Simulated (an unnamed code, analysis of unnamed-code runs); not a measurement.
Entries from a set of simulations; values are calculated unless marked as measured.

## LiCl (Fm-3m):H_Cl (0), local modes and isotope shifts

The cell holds 64 atoms: 32 Li, 31 Cl and 1 H. Its edges and angles: a = 10.296 Å, b = 10.296 Å, c = 10.296 Å, α = 90.0°, β = 90.0°, γ = 90.0°. It derives from LiCl (space group Fm-3m). Nearest the centre at fractional (0.250, 0.500, 0.500): H31 at 0.37 Å, Li57 at 2.19 Å, Li28 at 2.20 Å, Li19 at 2.20 Å, Li27 at 2.71 Å, Li12 at 2.71 Å, Li25 at 2.72 Å, Cl16 at 3.58 Å.

* method: plane-wave PAW DFT, PBE; finite-displacement force constants among the atoms nearest to a defect, the others at rest
* program: unnamed code
* settings: cutoff 420 eV, 1×1×1 k-mesh, smearing width 0.01 eV, host energy dense -643.917 eV/atom, host miss at planned k 0.00617407 eV/atom, planned k 1x1x1 Gamma-centred, sites displaced 7, cell from the host's, relaxed in a run of its own
* cost: 1 run, 3.2 min in all on 4 threads of Arm Neoverse V2, shared host (the runs of this entry)
* notes: One k-point samples the zone, so gaps and level spacings can miss the band edges. Limits: harmonic modes at zero temperature, the far atoms held, one cell of 64 atoms sampled at the zone centre, and PBE’s own bond lengths, which move frequencies by a few per cent.
* atoms displaced: 7
* highest modes: 757 (2 modes), 684, 325, 287 (2 modes) cm⁻¹
* highest mode lies on: H31, share 0.97

The highest mode among the displaced atoms lies at 757 cm⁻¹, with a share of 0.97 on H31. More than 3 % above the host's highest zone-centre mode (384 cm⁻¹, from a linear-response run of the host's unit cell, which may be at another functional or a lower cutoff, so it is good to some per cent) lie 757 cm⁻¹ (2 modes, H31), 684 cm⁻¹ (H31). A mode above the host's spectrum can't spread into the crystal, and holding atoms can only lower the highest mode, so that one is local unless the host has higher modes off the zone centre.

[Hosts, paths, dates, database ids (printed as entryN), source tags and the programs' standing remarks are cut or masked in the printed files.]
